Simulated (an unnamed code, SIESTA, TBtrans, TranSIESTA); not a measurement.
# Transport through Al(111) with the stacking steps - - -

A study of how the conductance of Al(111) with the stacking steps - - - changes with the level of theory. The current runs along the third cell vector; the first and last atoms are layers of the leads.

Main program and level: SIESTA 5.4.2, TranSIESTA 5.4.2, TBtrans 5.4.2 and the unnamed code; PBE, numerical atomic orbitals (DZP), PseudoDojo norm-conserving files converted to PSML; other levels are named step by step, in the first sound run; inputs show where later runs differ.

Most raw output is cut from this account.

### Step 1. Starting point

The cell holds 15 atoms: 15 Al. Cell: a = 2.857 Å, b = 2.857 Å, c = 34.987 Å, α = 90.0°, β = 90.0°, γ = 60.0°. Regions: left electrode layer, 3 atoms (3 Al); scattering region, 9 atoms (9 Al); right electrode layer, 3 atoms (3 Al). The structure's axis is c.

As a file:

```xyz
15
Lattice="2.8567 0.0000 0.0000 1.4284 2.4740 0.0000 0.0000 0.0000 34.9874" Properties=species:S:1:pos:R:3 pbc="T T T"
Al    0.0000    0.0000    1.1662
Al    1.4284    0.8247    3.4987
Al    2.8567    1.6493    5.8312
Al    0.0000    0.0000    8.1637
Al    1.4284    0.8247   10.4962
Al    2.8567    1.6493   12.8287
Al    1.4284    0.8247   15.1612
Al    0.0000    0.0000   17.4937
Al    2.8567    1.6493   19.8262
Al    0.0000    0.0000   22.1587
Al    1.4284    0.8247   24.4912
Al    2.8567    1.6493   26.8237
Al    0.0000    0.0000   29.1562
Al    1.4284    0.8247   31.4887
Al    2.8567    1.6493   33.8212
```

### Step 2. The electrode

First the electrode alone: a periodic run of one principal layer, saved for the self-energies. Its Fermi level is the reference for all that follows.

ELEC.fdf

```
SystemLabel ELEC
NumberOfAtoms 3
NumberOfSpecies 1
%block ChemicalSpeciesLabel
  1 13 Al
%endblock ChemicalSpeciesLabel
LatticeConstant 1.0 Ang
%block LatticeVectors
  2.856711 0.000000 0.000000
  1.428356 2.473985 0.000000
  0.000000 0.000000 6.997485
%endblock LatticeVectors
AtomicCoordinatesFormat Ang
%block AtomicCoordinatesAndAtomicSpecies
  0.000000 0.000000 1.166248 1
  1.428356 0.824662 3.498743 1
  2.856711 1.649323 5.831238 1
%endblock AtomicCoordinatesAndAtomicSpecies
XC.Functional GGA
XC.Authors PBE
PAO.BasisSize DZP
PAO.EnergyShift 0.01 Ry
PAO.SplitNorm 0.15
Mesh.Cutoff 250 Ry
ElectronicTemperature 300 K
Spin non-polarized
MaxSCFIterations 200
SCF.MustConverge true
SCF.DM.Tolerance 0.0001
SCF.H.Tolerance 0.001 eV
SCF.Mixer.Method Pulay
SCF.Mixer.Weight 0.05
SCF.Mixer.History 10
WriteMullikenPop 1
%block kgrid.MonkhorstPack
  10 0 0 0.0
  0 10 0 0.0
  0 0 14 0.0
%endblock kgrid.MonkhorstPack
Diag.ParallelOverK true
TS.HS.Save true
TS.DE.Save true
```

On the command line:

```
$ OMP_NUM_THREADS=1 mpirun -n 4 siesta ELEC.fdf > dzp.lead.out
```

This step gave:

```yaml
free_energy: -188.9256 eV
fermi_energy: -4.557 eV
orbitals: 39
largest_coupling_past_the_next_principal_layer: 1.08e-7 eV
```

SIESTA lists orbital radii in bohr. The longest on the lead's atoms, 7.97 bohr, is 4.22 Å, so two such orbitals overlap up to 8.43 Å; the nearest atoms of layers two apart are 9.47 Å apart. The projectors of the pseudopotentials let the Hamiltonian reach a little farther than the overlap.

A principal layer may touch only the next one. The stored Hamiltonian's elements past the next layer are 1.1e-7 eV at most, small enough to leave out.

### Step 3. The junction at zero bias, case PBE, DZP

This step: PBE, numerical atomic orbitals (DZP), PseudoDojo norm-conserving files converted to PSML; open system by non-equilibrium Green functions (TranSIESTA 5.4.2).

Now the junction itself. A periodic cycle gives a start, then the density is found from Green functions with open boundaries, summed on a complex contour that starts below the deepest valence shell.

DEV.fdf

```
SystemLabel DEV
NumberOfAtoms 15
NumberOfSpecies 1
%block ChemicalSpeciesLabel
  1 13 Al
%endblock ChemicalSpeciesLabel
LatticeConstant 1.0 Ang
%block LatticeVectors
  2.856711 0.000000 0.000000
  1.428356 2.473985 0.000000
  0.000000 0.000000 34.987426
%endblock LatticeVectors
AtomicCoordinatesFormat Ang
%block AtomicCoordinatesAndAtomicSpecies
  0.000000 0.000000 1.166248 1
  1.428356 0.824662 3.498743 1
  2.856711 1.649323 5.831238 1
  0.000000 0.000000 8.163733 1
  1.428356 0.824662 10.496228 1
  2.856711 1.649323 12.828723 1
  1.428356 0.824662 15.161218 1
  0.000000 0.000000 17.493713 1
  2.856711 1.649323 19.826208 1
  0.000000 0.000000 22.158703 1
  1.428356 0.824662 24.491198 1
  2.856711 1.649323 26.823694 1
  0.000000 0.000000 29.156189 1
  1.428356 0.824662 31.488684 1
  2.856711 1.649323 33.821179 1
%endblock AtomicCoordinatesAndAtomicSpecies
XC.Functional GGA
XC.Authors PBE
PAO.BasisSize DZP
PAO.EnergyShift 0.01 Ry
PAO.SplitNorm 0.15
Mesh.Cutoff 250 Ry
ElectronicTemperature 300 K
Spin non-polarized
MaxSCFIterations 200
SCF.MustConverge true
SCF.DM.Tolerance 0.002
SCF.H.Tolerance 0.03 eV
TS.SCF.DM.Tolerance 0.0001
TS.SCF.H.Tolerance 2.205e-04 Ry
SCF.Mixer.Method Pulay
SCF.Mixer.Weight 0.05
SCF.Mixer.History 10
WriteMullikenPop 1
%block kgrid.MonkhorstPack
  10 0 0 0.0
  0 10 0 0.0
  0 0 2 0.0
%endblock kgrid.MonkhorstPack
%block TS.Elecs
  Left
  Right
%endblock TS.Elecs
%block TS.Elec.Left
  HS ELEC.TSHS
  DM-init bulk
  chemical-potential Left
  semi-inf-direction -A3
  electrode-position 1
  bulk true
  Eta 0.0001 eV
  Out-of-core true
  tbt.Out-of-core false
%endblock TS.Elec.Left
%block TS.Elec.Right
  HS ELEC.TSHS
  DM-init bulk
  chemical-potential Right
  semi-inf-direction +A3
  electrode-position end -1
  bulk true
  Eta 0.0001 eV
  Out-of-core true
  tbt.Out-of-core false
%endblock TS.Elec.Right
%block TS.ChemPots
  Left
  Right
%endblock TS.ChemPots
%block TS.ChemPot.Left
  mu V/2
  contour.eq
    begin
      C-Left
      T-Left
    end
%endblock TS.ChemPot.Left
%block TS.Contour.C-Left
  part circle
  from -30.0 eV + V/2 to -10 kT + V/2
  points 25
  method g-legendre
%endblock TS.Contour.C-Left
%block TS.Contour.T-Left
  part tail
  from prev to inf
  points 10
  method g-fermi
%endblock TS.Contour.T-Left
%block TS.ChemPot.Right
  mu -V/2
  contour.eq
    begin
      C-Right
      T-Right
    end
%endblock TS.ChemPot.Right
%block TS.Contour.C-Right
  part circle
  from -30.0 eV - V/2 to -10 kT - V/2
  points 25
  method g-legendre
%endblock TS.Contour.C-Right
%block TS.Contour.T-Right
  part tail
  from prev to inf
  points 10
  method g-fermi
%endblock TS.Contour.T-Right
TS.Elecs.Neglect.Principal true
TS.Contours.Eq.Pole 2.5 eV
%block TS.Contours.nEq
  neq
%endblock TS.Contours.nEq
%block TS.Contour.nEq.neq
  part line
  from -|V|/2 - 5 kT to |V|/2 + 5 kT
  delta 0.02 eV
  method mid-rule
%endblock TS.Contour.nEq.neq
Diag.ParallelOverK true
SaveElectrostaticPotential true
DM.UseSaveDM true
SolutionMethod transiesta
TS.Voltage 0 eV
TS.SCF.dQ.Converge false
TS.Contours.nEq.Eta 0.005 eV
```

On the command line:

```
$ OMP_NUM_THREADS=1 mpirun -n 4 siesta DEV.fdf > dzp.scf0.out
```

This step gave:

```yaml
orbitals: 195
excess_charge_of_the_open_region: 7.02e-4 e
```

The open region is not held to a fixed charge; it ends 7.0e-4 electron over neutrality, which is small.

### Step 4. Transmission at zero bias, case PBE, DZP

This step: PBE, numerical atomic orbitals (DZP), PseudoDojo norm-conserving files converted to PSML; open system by non-equilibrium Green functions (TBtrans 5.4.2).

With the Hamiltonian fixed, the transmission follows on an energy grid along the real axis; no further self-consistency is needed.

TBT.fdf

```
TS.Voltage 0 eV
%block TBT.k
  18 0 0 0.0
  0 18 0 0.0
  0 0 1 0.0
%endblock TBT.k
%block TBT.Contour.line
  from -1.02 eV to 1.02 eV
  delta 0.04 eV
  method mid-rule
%endblock TBT.Contour.line
TBT.T.Bulk true
TBT.DOS.Gf true
TBT.T.Eig 0
TBT.Elecs.Eta 0.0001 eV
%include DEV.fdf
```

On the command line:

```
$ OMP_NUM_THREADS=1 mpirun -n 4 tbtrans TBT.fdf > dzp.tbt0.out
```

This step gave:

```yaml
transmission_at_the_fermi_level: 1.013
open_channels_of_the_lead: 1.299
conductance: 1.036 G₀
conductance_per_area: 1.14e15 S/m²
```

One spin. Table of transmission by energy, zero at the Fermi level:

```
energy (eV)  transmission
     -1.000         0.957
     -0.920         0.943
     -0.800          1.01
     -0.720          1.05
     -0.600             1
     -0.520         0.972
     -0.440          1.01
     -0.320         0.984
     -0.240         0.995
     -0.160          1.02
     -0.120          1.08
     -0.040          1.05
      0.000          1.01
      0.040          1.04
      0.160          1.08
      0.240          1.12
      0.320          1.16
      0.440          1.19
      0.520          1.20
      0.600          1.21
      0.720          1.22
      0.800          1.22
      0.880          1.24
      0.920          1.24
      1.000          1.21
```

At the mean Fermi level; k in fractions of b1, b2. Transmission by k, the first 40 of 164 rows:

```
      k1         k2    weight       t
 -0.4444   9.53e-19  0.006173  0.9985
 -0.3889   2.51e-17  0.006173   1.592
 -0.3333   1.99e-17  0.006173  0.5904
 -0.2778   8.68e-18  0.006173  0.9995
 -0.2222   4.76e-19  0.006173  0.9999
 -0.1667   9.94e-18  0.006173       1
 -0.1111   2.38e-19  0.006173  0.9999
-0.05556   1.19e-19  0.006173  0.9999
       0          0  0.003086  0.9999
     0.5  -6.18e-18  0.003086   1.866
 -0.4444    0.05556  0.006173   1.839
 -0.3889    0.05556  0.006173   1.698
 -0.3333    0.05556  0.006173   1.269
 -0.2778    0.05556  0.006173  0.7607
 -0.2222    0.05556  0.006173  0.9999
 -0.1667    0.05556  0.006173  0.9999
 -0.1111    0.05556  0.006173  0.9999
-0.05556    0.05556  0.006173  0.9999
       0    0.05556  0.006173  0.9999
 0.05556    0.05556  0.006173  0.9999
  0.1111    0.05556  0.006173  0.9999
  0.1667    0.05556  0.006173  0.9999
  0.2222    0.05556  0.006173  0.9999
  0.2778    0.05556  0.006173  0.9999
  0.3333    0.05556  0.006173  0.7606
  0.3889    0.05556  0.006173   1.269
  0.4444    0.05556  0.006173   1.698
     0.5    0.05556  0.006173   1.839
 -0.4444     0.1111  0.006173   1.825
 -0.3889     0.1111  0.006173  0.9306
 -0.3333     0.1111  0.006173   1.493
 -0.2778     0.1111  0.006173  0.3927
 -0.2222     0.1111  0.006173  0.9998
 -0.1667     0.1111  0.006173  0.9999
 -0.1111     0.1111  0.006173  0.9999
-0.05556     0.1111  0.006173  0.9999
       0     0.1111  0.006173  0.9999
 0.05556     0.1111  0.006173  0.9999
  0.1111     0.1111  0.006173  0.9999
  0.1667     0.1111  0.006173  0.9999
```

Mulliken DOS an atom, one spin over height of the atomic layer and energy from the Fermi level.

Ten even steps from '0' (0.134 states/eV) to '9' (0.265 states/eV), each cell a mean:
```
665555688
654444577
588888864
577667764
343443343
333443343
454554554
334444343
356556543
233223342
345335443
577777764
579889775
232222342
222112232
455555565
133333331
243333431
244444442
134334331
366666653
023333210
```
Columns: height of the atomic layer (Å) from 8.16 to 26.8; rows upwards: energy from the Fermi level (eV) from -1 to 1.

One spin. Open channels of the lead against energy, zero at the Fermi level:

```
energy (eV)  open channels of the lead
     -1.000                       1.24
     -0.960                       1.21
     -0.880                       1.21
     -0.840                       1.24
     -0.800                       1.24
     -0.720                       1.28
     -0.680                       1.28
     -0.640                       1.24
     -0.560                       1.24
     -0.520                       1.24
     -0.440                       1.28
     -0.400                       1.28
     -0.360                       1.24
     -0.280                       1.32
     -0.240                       1.28
     -0.200                       1.26
     -0.120                       1.37
     -0.080                       1.37
     -0.040                       1.37
      0.000                       1.30
      0.040                       1.30
      0.080                       1.37
      0.120                       1.37
      0.200                       1.43
      0.240                       1.43
      0.280                       1.43
      0.360                       1.45
      0.400                       1.45
      0.440                       1.48
      0.520                       1.48
      0.560                       1.48
      0.640                       1.48
      0.680                       1.48
      0.720                       1.45
      0.800                       1.48
      0.840                       1.52
      0.880                       1.60
      0.960                       1.54
      1.000                       1.54
```

One spin; device region. Density of states, device against energy, zero at the Fermi level; read off at these points:

```
energy (eV)  density of states, device (states/eV)
     -1.000                                   1.53
     -0.960                                   1.45
     -0.880                                   2.43
     -0.840                                   1.51
     -0.800                                   1.53
     -0.720                                   1.62
     -0.680                                   1.72
     -0.640                                   1.70
     -0.560                                   1.54
     -0.520                                   1.54
     -0.440                                   2.03
     -0.400                                   1.77
     -0.360                                   1.53
     -0.280                                   1.47
     -0.240                                   1.56
     -0.200                                   1.64
     -0.160                                   2.15
     -0.120                                   2.15
     -0.080                                   2.12
     -0.040                                   2.07
      0.000                                   1.71
      0.040                                   1.72
      0.080                                   1.70
      0.120                                   1.62
      0.200                                   1.63
      0.240                                   2.00
      0.280                                   1.77
      0.360                                   1.73
      0.400                                   1.87
      0.440                                   1.77
      0.520                                   1.63
      0.560                                   1.76
      0.640                                   1.66
      0.680                                   2.05
      0.720                                   1.94
      0.760                                   2.47
      0.800                                   1.82
      0.840                                   1.83
      0.880                                   1.89
      0.960                                   1.89
      1.000                                   2.04
```

The conductance is 1.04 G0. By hand: With G0 = 2e²/h = 77.48 µS, G = 1.04 × 77.48 µS = 80.3 µS, a resistance of 12.5 kΩ a cell. Per area that is a resistance of 8.8e-4 Ω µm², or 0.195 fΩ m² once the contact resistance of the lead's 1.330 channels (thermal mean) is taken off.

### Step 5. The same cell by plane waves

This step: PBE, plane waves with PAW; transmission by layers (unnamed code).

Plane waves have no basis tied to the atoms, so this run checks the orbital bases from outside. It uses PAW potentials and a periodic cell whose end atoms stand for the leads. Level: PBE, plane waves with PAW; transmission by layers.

input.yaml

```yaml
crystal:
  lattice:
    - [2.856711396, 0.0, 0.0]
    - [1.428355698, 2.4739846402, 0.0]
    - [0.0, 0.0, 34.9874263129]
  atoms:
    - { symbol: Al, position: [0.0, 0.0, 0.0333333333] }
    - { symbol: Al, position: [0.333333333, 0.333333333, 0.1] }
    - { symbol: Al, position: [0.666666667, 0.666666667, 0.1666666667] }
    - { symbol: Al, position: [0.0, 0.0, 0.2333333333] }
    - { symbol: Al, position: [0.333333333, 0.333333333, 0.3] }
    - { symbol: Al, position: [0.666666667, 0.666666667, 0.3666666667] }
    - { symbol: Al, position: [0.333333333, 0.333333333, 0.4333333333] }
    - { symbol: Al, position: [0.0, 0.0, 0.5] }
    - { symbol: Al, position: [0.666666667, 0.666666667, 0.5666666667] }
    - { symbol: Al, position: [0.0, 0.0, 0.6333333333] }
    - { symbol: Al, position: [0.333333333, 0.333333333, 0.7] }
    - { symbol: Al, position: [0.666666667, 0.666666667, 0.7666666667] }
    - { symbol: Al, position: [0.0, 0.0, 0.8333333333] }
    - { symbol: Al, position: [0.333333333, 0.333333333, 0.9] }
    - { symbol: Al, position: [0.666666667, 0.666666667, 0.9666666667] }
kpoints:
  mp_grid: { grid: [10, 10, 1] }
hamiltonian:
  xc: pbe
scf:
  occupations: { method: fermi_dirac, width: 0.05 }
output:
  transmission: { leads: [[0, 3]], e_range: [-1.0, 1.0], de: 0.04, kmesh: [18, 18] }
  write_potential: true
  write_density: true
  volumetric_format: npy
```

On the command line:

```
$ dft run input.yaml --threads 4 --pin off --max-ram 8192MiB --backend cpu --events-out ev --progress --plain --runs-dir out
```

Elapsed: 27 s, on 4 threads; peak memory 0.6 GiB; 1.7 min of CPU time.

This step gave:

```yaml
free_energy: -8062.4751 eV
transmission_at_the_fermi_level: 1.031
```

One spin. Transmission against energy, zero at the Fermi level:

```
energy (eV)  transmission
     -1.000         0.961
     -0.960         0.955
     -0.880         0.948
     -0.840         0.986
     -0.800          1.00
     -0.720          1.05
     -0.680          1.05
     -0.640          1.02
     -0.560         0.993
     -0.520         0.989
     -0.440         0.990
     -0.400         0.979
     -0.360         0.987
     -0.280          1.02
     -0.240          1.01
     -0.200          1.00
     -0.120          1.09
     -0.080          1.08
     -0.040          1.03
      0.000          1.03
      0.040          1.05
      0.080          1.08
      0.120          1.06
      0.200          1.12
      0.240          1.13
      0.280          1.16
      0.360          1.20
      0.400          1.20
      0.440          1.21
      0.520          1.22
      0.560          1.22
      0.640          1.24
      0.680          1.25
      0.720          1.23
      0.800          1.22
      0.840          1.24
      0.880          1.25
      0.960          1.22
      1.000          1.24
```

One spin. The open channels of the lead by energy, zero at the Fermi level:

```
energy (eV)  open channels of the lead
     -1.000                       1.24
     -0.920                       1.21
     -0.880                       1.21
     -0.800                       1.24
     -0.720                       1.28
     -0.640                       1.24
     -0.600                       1.24
     -0.520                       1.26
     -0.440                       1.28
     -0.360                       1.28
     -0.320                       1.35
     -0.240                       1.32
     -0.160                       1.34
     -0.120                       1.37
     -0.040                       1.37
      0.000                       1.30
      0.040                       1.30
      0.120                       1.37
      0.160                       1.43
      0.240                       1.43
      0.320                       1.45
      0.360                       1.48
      0.440                       1.48
      0.520                       1.48
      0.600                       1.48
      0.640                       1.48
      0.720                       1.45
      0.800                       1.52
      0.880                       1.60
      0.920                       1.60
      1.000                       1.54
```

The transmission at the Fermi level is 1.03.

At the Fermi level the transmission is 1.03.

### Step 6. The junction at zero bias, case basis DZ

This step: PBE, numerical atomic orbitals (DZ), PseudoDojo norm-conserving files converted to PSML; open system by non-equilibrium Green functions (TranSIESTA 5.4.2).

Changed here: basis DZ. A smaller basis is cheaper as a rule and a larger one more complete; the conductance shows what that is worth. The electrode was run again at this level first.

DEV.fdf, as its differences from that of step 3:

```diff
@@ -32,3 +32,3 @@
 XC.Authors PBE
-PAO.BasisSize DZP
+PAO.BasisSize DZ
 PAO.EnergyShift 0.01 Ry
```

On the command line:

```
$ OMP_NUM_THREADS=1 mpirun -n 4 siesta DEV.fdf > dz.scf0.out
```

The open region is not held to a fixed charge; it ends 0.0041 electron over neutrality, which is small.

(Continued in part 2 of 2.)

[Logs are printed without paths, hosts, clocks, repeated set-up lines and the standing remarks that a program may print on its own settings, such as how far it seeks lower states.]

[Hosts, paths, dates, database ids (printed as entryN), source tags and the programs' standing remarks are cut or masked in the printed files.]
